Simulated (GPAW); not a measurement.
# 2H-TaS2 monolayer: work function by functional and basis, part 2 of 2

Wanted: work functions and dipole of 2H-TaS2 monolayer, with the cost of each level.

GPAW 26.7.0; GPAW, PAW setups; layer in a repeated cell with vacuum, relaxation of atoms and in-plane cell (the session's first sound run).

So far, upper work function (eV): step 3 (the slab's potential, PBE, GPAW) 5.95; step 4 (LDA) 6.20.

### 5. OptPBE vdW: xc = "optPBE-vdW"

The same geometry under optPBE-vdW, to see how far the functional moves the levels against the vacuum (the van der Waals functionals take revPBE setups).

File run.py:

```python
import json
import numpy as np
from ase import Atoms
from gpaw import GPAW, PW

slab = Atoms(
    ['S', 'Ta', 'S'],
    positions=[
        [-0.00000, 1.92981, 7.00000],
        [0.00000, 0.00000, 8.56420],
        [-0.00000, 1.92981, 10.12840]],
    cell=[[3.34252, 0.0, 0.0], [-1.67126, 2.89471, 0.0], [0.0, 0.0, 17.1284]],
    pbc=[True, True, False])

slab.calc = GPAW(mode=PW(400), xc='optPBE-vdW', kpts={'size': (9, 9, 1), 'gamma': True},
                 occupations={'name': 'fermi-dirac', 'width': 0.05}, nbands='160%',
                 convergence={'density': 1e-05}, maxiter=200,
                 poissonsolver={'dipolelayer': 'xy'},
                 symmetry={'tolerance': 1e-3}, txt='slab.txt')
result = {}
energy = slab.get_potential_energy()
fermi = slab.calc.get_fermi_level()
v = slab.calc.get_electrostatic_potential().mean((0, 1)) - fermi
n = slab.calc.get_pseudo_density().mean((0, 1))
L = slab.cell[2, 2]
z = np.arange(len(v)) * L / len(v)
low, high = slab.positions[:, 2].min(), slab.positions[:, 2].max()
below, above = np.interp([low - 4.8, high + 4.8], z, v)
slopes = [np.interp(x, z, np.gradient(v, z)) for x in (low - 4.8, high + 4.8)]
eps = np.array([[slab.calc.get_eigenvalues(k, s) for k in range(len(slab.calc.get_ibz_k_points()))]
                for s in range(slab.calc.get_number_of_spins())]) - fermi
top, bottom = eps[eps < 0].max(), eps[eps > 0].min()
dipole = slab.get_dipole_moment()[2]
print(f'energy {energy:.4f} eV, Fermi level {fermi:.4f} eV, dipole {dipole:.5f} e A')
print(f'potential 4.8 A off the faces, from the Fermi level: lower {below:.4f} eV, upper {above:.4f} eV')
print(f'slope of the potential there: lower {slopes[0]:.5f}, upper {slopes[1]:.5f} eV/A')
print(f'nearest levels on the mesh: {top:.4f} and {bottom:.4f} eV')
print('magnetic moment', round(slab.get_magnetic_moment(), 3))
result.update(energy=energy, fermi=fermi, dipole=dipole, below=below, above=above, slopes=slopes, edges=[top, bottom],
              z=z.tolist(), v=v.tolist(), n=n.tolist(), positions=slab.positions.tolist(),
              forces=slab.get_forces(apply_constraint=False).tolist(), moments=slab.get_magnetic_moments().tolist())
json.dump(result, open('result.json', 'w'))
```

The run is started by

```
$ OMP_NUM_THREADS=1 OPENBLAS_NUM_THREADS=1 python run.py
```

Wall time 17 s (1 thread of INTEL XEON PLATINUM 8581C at 2.10GHz (Emerald Rapids), shared host); peak memory 0.28 GiB.

Numbers from this step:

* dipole along the normal: -1.07e-5 e·Å
* levels nearest the Fermi level on the mesh: -0.06005, 0.01783 eV from the Fermi level
* upper work function: 6.155 eV
* lower work function: 6.155 eV

Table of electrostatic potential energy of an electron (without an applied field's), less the Fermi level, planar mean by z:

```
z (Å)  electrostatic potential energy of an electron (without an applied field's), less the Fermi level, planar mean (eV)
    0                                                                                                                6.16
    1                                                                                                                6.16
    2                                                                                                                6.16
    3                                                                                                                6.15
    4                                                                                                                6.15
    5                                                                                                                6.06
    6                                                                                                                4.09
    7                                                                                                               -16.1
    8                                                                                                               -9.61
    9                                                                                                               -12.7
   10                                                                                                               -15.0
   11                                                                                                                3.07
   12                                                                                                                6.01
   13                                                                                                                6.15
   14                                                                                                                6.15
   15                                                                                                                6.16
   16                                                                                                                6.16
   17                                                                                                                6.16
```

The upper face's work function is 6.155 eV, against 5.948 eV in the first plane-wave PBE run at this geometry.

### 6. Self-consistent run: xc = "RPBE"

The same geometry under RPBE, to see how far the functional moves the levels against the vacuum.

Edit run.py of step 5 so:

```diff
@@ -14,3 +14,3 @@
 
-slab.calc = GPAW(mode=PW(400), xc='optPBE-vdW', kpts={'size': (9, 9, 1), 'gamma': True},
+slab.calc = GPAW(mode=PW(400), xc='RPBE', kpts={'size': (9, 9, 1), 'gamma': True},
                  occupations={'name': 'fermi-dirac', 'width': 0.05}, nbands='160%',
```

It took 10 s on 1 thread; peak memory 0.17 GiB.

Numbers from this step:

- levels nearest the Fermi level on the mesh: -0.04717, 0.01051 eV from the Fermi level
- upper work function: 5.852 eV
- lower work function: 5.852 eV

Table of electrostatic potential energy of an electron (without an applied field's), less the Fermi level, planar mean by z:

```
z (Å)  electrostatic potential energy of an electron (without an applied field's), less the Fermi level, planar mean (eV)
  0.0                                                                                                                5.85
  0.5                                                                                                                5.85
  1.0                                                                                                                5.85
  1.5                                                                                                                5.85
  2.0                                                                                                                5.85
  2.5                                                                                                                5.85
  3.0                                                                                                                5.85
  3.5                                                                                                                5.85
  4.0                                                                                                                5.85
  4.5                                                                                                                5.83
  5.0                                                                                                                5.77
  5.5                                                                                                                5.45
  6.0                                                                                                                3.89
  6.5                                                                                                               -3.20
  7.0                                                                                                               -16.3
  7.5                                                                                                               -6.85
  8.0                                                                                                               -9.69
  8.5                                                                                                               -20.3
  9.0                                                                                                               -12.8
  9.5                                                                                                               -5.83
 10.0                                                                                                               -15.2
 10.5                                                                                                               -6.85
 11.0                                                                                                                2.88
 11.5                                                                                                                5.24
 12.0                                                                                                                5.73
 12.5                                                                                                                5.83
 13.0                                                                                                                5.85
 13.5                                                                                                                5.85
 14.0                                                                                                                5.85
 14.5                                                                                                                5.85
 15.0                                                                                                                5.85
 15.5                                                                                                                5.85
 16.0                                                                                                                5.85
 16.5                                                                                                                5.85
 17.0                                                                                                                5.85
```

The upper face's work function is 5.852 eV, against 5.948 eV in the first plane-wave PBE run at this geometry.

### 7. Self-consistent run: xc = "revPBE"

The same geometry under revPBE, to see how far the functional moves the levels against the vacuum.

Edit run.py of step 6 so:

```diff
@@ -14,3 +14,3 @@
 
-slab.calc = GPAW(mode=PW(400), xc='RPBE', kpts={'size': (9, 9, 1), 'gamma': True},
+slab.calc = GPAW(mode=PW(400), xc='revPBE', kpts={'size': (9, 9, 1), 'gamma': True},
                  occupations={'name': 'fermi-dirac', 'width': 0.05}, nbands='160%',
```

Run time: 9.7 s. Hardware: 1 thread; peak memory 0.17 GiB.

Numbers from this step:

* levels nearest the Fermi level on the mesh: -0.04766, 0.01178 eV from the Fermi level

The upper face's work function is 5.852 eV, against 5.948 eV in the first plane-wave PBE run at this geometry.

### 8. Self-consistent run: xc = "vdW-DF2"

The same geometry under vdW-DF2, to see how far the functional moves the levels against the vacuum (the van der Waals functionals take revPBE setups).

Edit run.py of step 7 so:

```diff
@@ -14,3 +14,3 @@
 
-slab.calc = GPAW(mode=PW(400), xc='revPBE', kpts={'size': (9, 9, 1), 'gamma': True},
+slab.calc = GPAW(mode=PW(400), xc='vdW-DF2', kpts={'size': (9, 9, 1), 'gamma': True},
                  occupations={'name': 'fermi-dirac', 'width': 0.05}, nbands='160%',
```

It took 19 s on 1 thread; peak memory 0.28 GiB.

Numbers from this step:

```
dipole along the normal                    : -1.08e-5 e·Å
levels nearest the Fermi level on the mesh : -0.07647, 0.02448 eV from the Fermi level
upper work function                        : 6.258 eV
lower work function                        : 6.258 eV
```

Electrostatic potential energy of an electron (without an applied field's), less the Fermi level, planar mean against z:

```
z (Å)  electrostatic potential energy of an electron (without an applied field's), less the Fermi level, planar mean (eV)
    0                                                                                                                6.26
    1                                                                                                                6.26
    2                                                                                                                6.26
    3                                                                                                                6.26
    4                                                                                                                6.25
    5                                                                                                                6.16
    6                                                                                                                4.14
    7                                                                                                               -16.2
    8                                                                                                               -9.86
    9                                                                                                               -13.0
   10                                                                                                               -15.1
   11                                                                                                                3.11
   12                                                                                                                6.11
   13                                                                                                                6.25
   14                                                                                                                6.26
   15                                                                                                                6.26
   16                                                                                                                6.26
   17                                                                                                                6.26
```

The upper face's work function is 6.258 eV, against 5.948 eV in the first plane-wave PBE run at this geometry.

### 9. Real-space grid: mode = "fd"

A real-space grid is a second complete basis, so it checks the plane-wave result.

Edit run.py of step 8 so:

```diff
@@ -3,3 +3,3 @@
 from ase import Atoms
-from gpaw import GPAW, PW
+from gpaw import GPAW
 
@@ -14,3 +14,3 @@
 
-slab.calc = GPAW(mode=PW(400), xc='vdW-DF2', kpts={'size': (9, 9, 1), 'gamma': True},
+slab.calc = GPAW(mode='fd', h=0.18, xc='PBE', kpts={'size': (9, 9, 1), 'gamma': True},
                  occupations={'name': 'fermi-dirac', 'width': 0.05}, nbands='160%',
```

Wall time 34 s (1 thread); peak memory 0.33 GiB.

Numbers from this step:

| Quantity | Value |
| --- | --- |
| dipole along the normal | -2.17e-6 e·Å |
| levels nearest the Fermi level on the mesh | -0.04961, 0.01477 eV from the Fermi level |
| upper work function | 5.948 eV |
| lower work function | 5.948 eV |

Electrostatic potential energy of an electron (without an applied field's), less the Fermi level, planar mean against z:

z (Å), electrostatic potential energy of an electron (without an applied field's), less the Fermi level, planar mean (eV) and a bar from the least value:
```
        0        5.9 ##############################
        1        5.9 ##############################
        2        5.9 ##############################
        3        5.9 ##############################
        4        5.9 ##############################
        5        5.9 ##############################
        6        4.0 ###########################
        7      -16.2 
        8       -9.6 #########
        9      -12.7 #####
       10      -15.2 #
       11        3.0 ##########################
       12        5.8 ##############################
       13        5.9 ##############################
       14        5.9 ##############################
       15        5.9 ##############################
       16        5.9 ##############################
       17        5.9 ##############################
```

The upper face's work function is 5.948 eV, against 5.948 eV in the first plane-wave PBE run at this geometry.

### 10. Atomic orbitals: mode = "lcao"

Atom-centred orbitals end a few angstrom from the surface, which tests how much the density's tail matters.

Edit run.py of step 9 so:

```diff
@@ -14,4 +14,4 @@
 
-slab.calc = GPAW(mode='fd', h=0.18, xc='PBE', kpts={'size': (9, 9, 1), 'gamma': True},
-                 occupations={'name': 'fermi-dirac', 'width': 0.05}, nbands='160%',
+slab.calc = GPAW(mode='lcao', basis='dzp', h=0.18, xc='PBE', kpts={'size': (9, 9, 1), 'gamma': True},
+                 occupations={'name': 'fermi-dirac', 'width': 0.05}, nbands='120%',
                  convergence={'density': 1e-05}, maxiter=200,
```

It took 43 s on 1 thread; peak memory 0.24 GiB.

This step gave:

- levels nearest the Fermi level on the mesh: -0.05196, 0.02039 eV from the Fermi level
- upper work function: 5.972 eV
- lower work function: 5.972 eV

The upper face's work function is 5.972 eV, against 5.948 eV in the first plane-wave PBE run at this geometry.

### 11. Cost and result by level

Times are for 1 thread of INTEL XEON PLATINUM 8581C at 2.10GHz (Emerald Rapids), shared host. The series side by side:

```
no.         run  upper work function (eV)   time  memory (GiB)
  1          pw                     5.948  9.2 s          0.17
  2         LDA                     6.198  9.6 s          0.17
  3  optPBE vdW                     6.155   17 s          0.28
  4        RPBE                     5.852   10 s          0.17
  5      revPBE                     5.852  9.7 s          0.17
  6     vdW DF2                     6.258   19 s          0.28
  7          fd                     5.948   34 s          0.33
  8        lcao                     5.972   43 s          0.24
```

### 12. Side by side

Results and costs are gathered.

This step: comparison of work functions, dipole and cost (GPAW 26.7.0).

Ladder, by row:

```
      step  code  work function, upper (eV)  work function, lower (eV)  dipole (e Å)  wall time (s)  peak memory (GiB)  threads
        pw  GPAW                      5.948                      5.948      -1.06e-5           9.15               0.17        1
       LDA  GPAW                      6.198                      6.198      -1.06e-5           9.63               0.17        1
optPBE-vdW  GPAW                      6.155                      6.155      -1.07e-5           17.1               0.28        1
      RPBE  GPAW                      5.852                      5.852      -1.07e-5          10.08               0.17        1
    revPBE  GPAW                      5.852                      5.852      -1.07e-5           9.68               0.17        1
   vdW-DF2  GPAW                      6.258                      6.258      -1.08e-5          18.89               0.28        1
        fd  GPAW                      5.948                      5.948      -2.17e-6          33.72               0.33        1
      lcao  GPAW                      5.972                      5.972      -2.17e-6          43.14               0.24        1
```

### 13. Summary of results

```
work function, both faces : 5.95 eV
dipole along the normal   : -1.1e-5 e Å, near the numerical noise
```

With plane waves and PBE the work function is 5.95 eV on the upper face and 5.95 eV on the lower. Over the sound runs of the table the upper face's work function spans 5.852 (revPBE) to 6.258 eV (vdW-DF2). The cell holds an odd number of electrons, so without spin polarisation it must come out metallic and without a moment, whatever its true state. The layer's cell and atoms come from the relaxation; spin-orbit coupling and temperature are left out.

[Logs are printed without paths, hosts, clocks, repeated set-up lines and the standing remarks that a program may print on its own settings, such as how far it seeks lower states.]

[Hosts, paths, dates, database ids (printed as entryN), source tags and the programs' standing remarks are cut or masked in the printed files.]
